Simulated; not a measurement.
# Barriers and T(E) in SiC/AlN/NbC, part 3 of 3

Is SiC/AlN/NbC a contact for electrons or for holes? The semiconductor is SiC zinc blende(111), undoped, with its far face capped by hydrogen, and the metal is NbC rock salt(111), with AlN wurtzite(0001) between them (whole bilayers). After relaxation the nearest pair at the metal is Nb–Al at 2.98 Å, at a slant. The common net has a side of 3.114 Å, which strains the semiconductor by +0.5 %, the layer between by -0.5 % and the metal by -2.1 %, against typed lattice constants near PBE's. The first steps treat the bulk crystals alone.

PBE DFT, plane waves, PAW files (the session's first sound run).

So far, transmission at the Fermi level (a spin, zone mean): step 5 (T(E) from the semiconductor into the metal, atomic planes …) 2.0e-5; step 6 (36 atoms, atomic planes in the barrier 8, gap between the …) 3.1e-6; step 7 (40 atoms, atomic planes in the barrier 12, gap between the …) 1.2e-7. Also channels of the lower lead: step 5 0.0278.

### Step 9. The first cell with another functional

This step: PBEsol DFT, plane waves, PAW files; ballistic transmission by layer matching between semi-infinite leads.

System of this step: SiC/AlN/NbC. The cell holds 32 atoms: 13 C, 7 Si, 2 N, 2 Al, 7 Nb and 1 H. Its edges and angles: a = 3.114 Å, b = 3.114 Å, c = 53.950 Å, α = 90.0°, β = 90.0°, γ = 120.0°. Regions: left electrode, 14 atoms (7 C and 7 Si); barrier, 4 atoms (2 N and 2 Al); right electrode, 13 atoms (7 Nb and 6 C). Vacuum lies along c.

The first cell is run again with another functional of like gap, which tests the alignment more than the gap.

Input file input.yaml:

```yaml
crystal:
  lattice:
    - [3.114, 0.0, 0.0]
    - [-1.557, 2.6968031074, 0.0]
    - [0.0, 0.0, 53.9499600916]
  atoms:
    - { symbol: C, position: [0.66666667, 0.33333333, 0.1501391287] }
    - { symbol: Si, position: [0.0, 0.0, 0.1617902084] }
    - { symbol: C, position: [0.0, 0.0, 0.1969592589] }
    - { symbol: Si, position: [0.33333333, 0.66666667, 0.2086103386] }
    - { symbol: C, position: [0.33333333, 0.66666667, 0.2437793891] }
    - { symbol: Si, position: [0.66666667, 0.33333333, 0.2554304688] }
    - { symbol: C, position: [0.66666667, 0.33333333, 0.2905995193] }
    - { symbol: Si, position: [0.0, 0.0, 0.302250599] }
    - { symbol: C, position: [0.0, 0.0, 0.3374196495] }
    - { symbol: Si, position: [0.33333333, 0.66666667, 0.3490707292] }
    - { symbol: C, position: [0.33333333, 0.66666667, 0.3842397797] }
    - { symbol: Si, position: [0.66666667, 0.33333333, 0.3958908594] }
    - { symbol: C, position: [0.66666667, 0.33333333, 0.4313933467] }
    - { symbol: Si, position: [0.0, 0.0, 0.4420238568] }
    - { symbol: "N", position: [0.0, 0.0, 0.475780914] }
    - { symbol: Al, position: [0.33333333, 0.66666667, 0.4879488988] }
    - { symbol: "N", position: [0.33333333, 0.66666667, 0.5227260976] }
    - { symbol: Al, position: [0.0, 0.0, 0.5354882817] }
    - { symbol: Nb, position: [0.33333333, 0.66666667, 0.5795416543] }
    - { symbol: C, position: [0.66666667, 0.33333333, 0.6023036391] }
    - { symbol: Nb, position: [0.0, 0.0, 0.6271174877] }
    - { symbol: C, position: [0.33333333, 0.66666667, 0.6514307525] }
    - { symbol: Nb, position: [0.66666667, 0.33333333, 0.6757440173] }
    - { symbol: C, position: [0.0, 0.0, 0.7000572821] }
    - { symbol: Nb, position: [0.33333333, 0.66666667, 0.7243705469] }
    - { symbol: C, position: [0.66666667, 0.33333333, 0.7486838117] }
    - { symbol: Nb, position: [0.0, 0.0, 0.7729970765] }
    - { symbol: C, position: [0.33333333, 0.66666667, 0.7973103413] }
    - { symbol: Nb, position: [0.66666667, 0.33333333, 0.8216236061] }
    - { symbol: C, position: [0.0, 0.0, 0.8459368709] }
    - { symbol: Nb, position: [0.33333333, 0.66666667, 0.8702501357] }
    - { symbol: H, position: [0.66666667, 0.33333333, 0.1297498643] }
kpoints:
  mp_grid: { grid: [12, 12, 1] }
scf:
  occupations: { method: fermi_dirac, width: 0.1 }
  max_iter: 150
hamiltonian:
  xc: pbesol
efield:
  axis: 3
  dipole_correction: true
output:
  transmission:
    kmesh: [18, 18]
    e_range: [-2.5, 2.5]
    de: 0.05
    leads: [[5, 7], [24, 26]]
  dos: { projected: true, e_range: [-6, 5], de: 0.05 }
  write_potential: true
  write_density: true
  volumetric_format: npy
```

Command:

```
$ dft run input.yaml --threads 4 --pin off --max-ram 10240MiB --backend cpu --events-out ev --progress --plain --runs-dir out
```

Wall time 2.9 min (4 threads of Arm Neoverse V2, shared host); peak memory 2.2 GiB; 11 min of CPU time.

This step gave:

- free energy: -40862.5831 eV
- Fermi energy: 9.846 eV
- transmission at the Fermi level (a spin, zone mean): 2.34e-5
- potential step in the lower lead: 127.7 meV
- potential step in the upper lead: 13.6 meV

One spin. The transmission, zone mean by energy, zero at the Fermi level:

```csv
energy (eV),"transmission, zone mean"
-2.400,0.00464
-2.200,0.00509
-2.000,0.00865
-1.800,0.00672
-1.600,0.00504
-1.400,0
-1.200,0
-1.000,0
-0.800,0
-0.600,0
-0.400,0
-0.200,0
0.000,2.3e-5
0.200,5.6e-5
0.400,6.7e-4
0.600,0.00294
0.800,0.0736
1.000,0.0213
1.200,0.0180
1.400,0.0223
1.600,0.0426
1.800,0.0620
2.000,0.101
2.100,0.120
2.200,0.114
2.350,0.122
2.400,0.107
```

One spin. The open channels, zone mean by energy, zero at the Fermi level:

```csv
energy (eV),lower lead,upper lead
-2.400,0.972,0.593
-2.200,0.694,0.444
-2.000,0.472,0.370
-1.800,0.306,0.370
-1.600,0.157,0.349
-1.400,0.00309,0.543
-1.200,0,0.620
-1.000,0,0.787
-0.800,0,0.917
-0.600,0,0.892
-0.400,0,1.08
-0.200,0,1.15
0.000,0.0278,1.13
0.200,0.0648,1.31
0.400,0.120,1.36
0.600,0.176,1.38
0.800,0.213,1.51
1.000,0.306,1.75
1.200,0.343,1.71
1.400,0.398,1.64
1.600,0.491,1.77
1.800,0.565,1.95
2.000,0.602,2.18
2.200,0.713,1.85
2.400,0.861,1.64
```

Transmission over k1 and k2. At 0.0000 eV from the Fermi level.

Ten even steps from '0' (0.00 × 1e-3) to '9' (1.17 × 1e-3):
```
090000000900000000
000000000000000000
000000000000000000
000000000000000000
000000000000000000
000000000000000000
000000000000000000
000000000000000000
190000000000000009
000000000000000000
000000000000000000
000000000000000000
000000000000000000
000000000000000000
000000000000000000
000000000000000000
000000000900000009
100000000100000000
```
Columns: k1 (b1) from -0.5 to 0.444; rows upwards: k2 (b2) from -0.5 to 0.444.

Projected DOS an atom over height of the atomic layer and energy from the Fermi level. Layers: H C Si C Si C Si C Si C Si C Si C Si N Al N Al Nb C Nb C Nb C Nb C Nb C Nb C Nb; projections on atoms miss part of the total, and the computed bands can run out at the top of the range; a column is the mean of 2 neighbouring layers, the last of those left over.

Values in states/eV, 22 rows by 16 columns, each cell a mean:
```
0.09 0.19 0.12 0.11 0.11 0.10 0.12 0.13 0.15 0.51 0.25 0.14 0.11 0.14 0.12 0.27
0.16 0.31 0.26 0.27 0.27 0.29 0.25 0.18 0.17 0.57 0.31 0.28 0.27 0.26 0.29 0.34
0.21 0.35 0.30 0.30 0.31 0.30 0.36 0.26 0.21 0.40 0.37 0.35 0.34 0.33 0.42 0.35
0.17 0.28 0.35 0.39 0.35 0.31 0.33 0.39 0.39 0.43 0.93 1.37 1.45 1.38 1.11 1.01
0.15 0.16 0.16 0.16 0.20 0.24 0.27 0.28 0.31 0.58 0.93 0.72 0.66 0.70 0.95 0.71
0.08 0.14 0.17 0.16 0.17 0.18 0.23 0.29 0.23 0.75 0.94 0.91 0.90 0.91 1.00 0.95
0.02 0.08 0.11 0.10 0.11 0.14 0.14 0.17 0.11 0.60 0.79 0.74 0.71 0.68 0.75 1.20
0.01 0.06 0.09 0.08 0.09 0.10 0.11 0.14 0.11 0.62 0.59 0.46 0.55 0.56 0.53 0.70
0.01 0.02 0.05 0.06 0.05 0.05 0.07 0.09 0.14 0.80 0.48 0.54 0.51 0.51 0.43 0.56
0.00 0.01 0.01 0.02 0.02 0.04 0.06 0.07 0.08 0.47 0.33 0.38 0.40 0.38 0.30 0.59
0.00 0.00 0.00 0.01 0.01 0.02 0.04 0.04 0.05 0.38 0.26 0.37 0.30 0.38 0.21 1.03
0.00 0.00 0.00 0.00 0.00 0.00 0.00 0.00 0.02 0.22 0.18 0.26 0.33 0.23 0.32 0.88
0.05 0.03 0.02 0.01 0.00 0.00 0.00 0.00 0.03 0.29 0.16 0.15 0.17 0.20 0.31 0.60
0.18 0.15 0.16 0.16 0.11 0.04 0.01 0.01 0.10 0.66 0.29 0.25 0.25 0.26 0.27 0.28
0.24 0.32 0.37 0.36 0.30 0.19 0.06 0.03 0.20 1.13 0.28 0.14 0.13 0.12 0.10 0.09
0.35 0.56 0.58 0.54 0.51 0.42 0.19 0.05 0.02 0.09 0.15 0.22 0.21 0.18 0.23 0.26
0.33 0.58 0.51 0.47 0.56 0.56 0.42 0.14 0.30 0.19 0.29 0.37 0.37 0.44 0.39 0.58
0.33 0.64 0.47 0.56 0.49 0.59 0.61 0.27 0.59 0.46 0.69 0.62 0.60 0.59 0.72 1.02
0.33 0.60 0.55 0.58 0.57 0.51 0.61 0.46 0.59 0.61 1.54 1.61 1.68 1.64 1.55 1.05
0.32 0.43 0.51 0.47 0.50 0.51 0.56 0.66 0.64 0.45 1.33 1.23 1.18 1.18 1.15 0.79
0.35 0.35 0.40 0.36 0.39 0.47 0.48 0.76 0.67 0.31 0.58 0.48 0.48 0.48 0.51 0.36
0.43 0.33 0.34 0.37 0.40 0.38 0.47 0.76 0.53 0.30 0.45 0.46 0.47 0.48 0.47 0.33
```
Columns: height of the atomic layer (Å) from 7.55 to 46.3 (not evenly spaced); rows upwards: energy from the Fermi level (eV) from -6 to 5.

The semiconductor's channels close between -1.40 and -0.15 eV. In the worse lead the potential repeats within 128 meV, which the program flags as too much for a lead, so a field runs through the lead, as a polar stacking gives, or the lead is short. At one or more of this run's solves the program warned of density in the dipole ramp over its bound, where dipole, forces and levels can be off.

### Step 10. The same cell, other settings

This step: PBE DFT, plane waves, PAW files; ballistic transmission by layer matching between semi-infinite leads; changed: output.transmission.leads = [[0, 16], [1, 31]].

The setting was drawn as a possible misstep, on purpose. Where the input is shown as a difference, that is against the step before, not the twin.

Changes to input.yaml since step 9:

```diff
@@ -44,3 +44,3 @@
 hamiltonian:
-  xc: pbesol
+  xc: pbe
 efield:
@@ -53,3 +53,3 @@
     de: 0.05
-    leads: [[5, 7], [24, 26]]
+    leads: [[0, 16], [1, 31]]
   dos: { projected: true, e_range: [-6, 5], de: 0.05 }
```

Run time: 0.07 s. Hardware: 4 threads; peak memory 0.094 GiB.

The input was rejected at the start.

The program's message: “Error: inconsistent input (output.transmission.leads, crystal): the sites of the lead [0, 16] differ in their species, or no multiple of their step up to half the cell repeats the moments and Hubbard …”

The change that led to it: output.transmission.leads = [[0, 16], [1, 31]].

### Step 11. What came out

| Quantity | Value |
| --- | --- |
| valence edge of the semiconductor lead against the Fermi level, 4 planes | -1.55 eV |
| conduction edge of the semiconductor lead against the Fermi level, 4 planes | -0.15 eV |
| valence edge of the semiconductor lead against the Fermi level, 8 planes | -1.50 eV |
| conduction edge of the semiconductor lead against the Fermi level, 8 planes | -0.15 eV |
| valence edge of the semiconductor lead against the Fermi level, 12 planes | -1.50 eV |
| conduction edge of the semiconductor lead against the Fermi level, 12 planes | -0.15 eV |
| valence edge of the semiconductor lead against the Fermi level, PBEsol | -1.40 eV |
| conduction edge of the semiconductor lead against the Fermi level, PBEsol | -0.15 eV |

The metal's Fermi level lies inside the conduction band of the semiconductor (edges at -1.55 and -0.15 eV), so no Schottky barrier is left for electrons in the semiconductor, and the layer between limits the current. The edges are read from the typed mesh and energy grid, to 0.05 eV at best; the semiconductor's potential still steps by 127 meV a period, so they depend on where the lead is cut. Adding 8 atomic planes to the layer under the metal moves the conduction edge by +0.00 eV, about one grid step or less. PBEsol moves the edges to -1.40 and -0.15 eV, 1.25 eV apart on the grid against 1.40 eV. The semiconductor is undoped and only a few nanometres thick, with its far face capped by hydrogen. A semilocal functional narrows gaps, and the two barriers add up to the gap, so their sum is too small. No spin-orbit coupling, phonons, disorder or image charges enter; the interfaces are ordered, one cell wide and lattice-matched by strain. Semilocal gaps are too small, which can bring a band edge of the barrier nearer to the Fermi level than it is.

[Logs are printed without paths, hosts, clocks, repeated set-up lines and the standing remarks that a program may print on its own settings, such as how far it seeks lower states.]

[Hosts, paths, dates, database ids (printed as entryN), source tags and the programs' standing remarks are cut or masked in the printed files.]
